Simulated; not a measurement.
Entries from a set of simulations; values are calculated unless marked as measured.

```json
{"subject": "The 1T-PtSeTe monolayer under a gate", "lattice_ang": [[3.8109, 0.0, -0.0], [-1.9055, 3.3003, -0.0], [0.0, 0.0, 34.9644]], "atoms": [["Te", 0.6667, 0.3333, 0.4619], ["Pt", 1.0, 0.0, 0.5018], ["Se", 0.3333, 0.6667, 0.5381]], "method": "plane-wave DFT, LDA, built-in PAW (and 1 further level or step)", "program": "unnamed code", "settings_of_one_run": "cutoff 420 eV, 30×30×1 k-mesh, Fermi-Dirac occupations, smearing width 0.05 eV, 1 layers, stack 1T-PtSeTe monolayer, gates one, above, added electrons 0, PAW set soft 2, distance from the layer to a gate 4.5 Å", "cost": "10 runs, 8.7 min in all on 4 threads of Intel Xeon Platinum 8488C (Sapphire Rapids), shared host (the runs of this entry)", "notes": "The program’s warnings: xc potential rough in thin density. Spin-orbit coupling is left out, which matters for the bands of elements this heavy.", "results": {"gap_with_uncharged_gates": "0.979 eV", "gate_voltage_at_15x1e13_holes_per_cm2": "-9.94 V", "fermi_level_shift_at_15x1e13_holes_per_cm2": "-0.50 eV", "gate_voltage_at_15x1e13_electrons_per_cm2": "+9.26 V", "fermi_level_shift_at_15x1e13_electrons_per_cm2": "+0.52 eV", "total_capacitance_near_11p5x1e13_holes_per_cm2": "2.51 µF/cm²", "mean_quantum_capacitance_near_5p5x1e13_holes_per_cm2": "168 µF/cm²"}}
```

[Logs are printed without paths, hosts, clocks, repeated set-up lines and the standing remarks that a program may print on its own settings, such as how far it seeks lower states.]

[Hosts, paths, dates, database ids (printed as entryN), source tags and the programs' standing remarks are cut or masked in the printed files.]

[Maps of the electrostatic potential energy from the program leave out the sawtooth potential of an applied field or a dipole correction, so their vacuum need not be flat; planar profiles and work functions include it.]
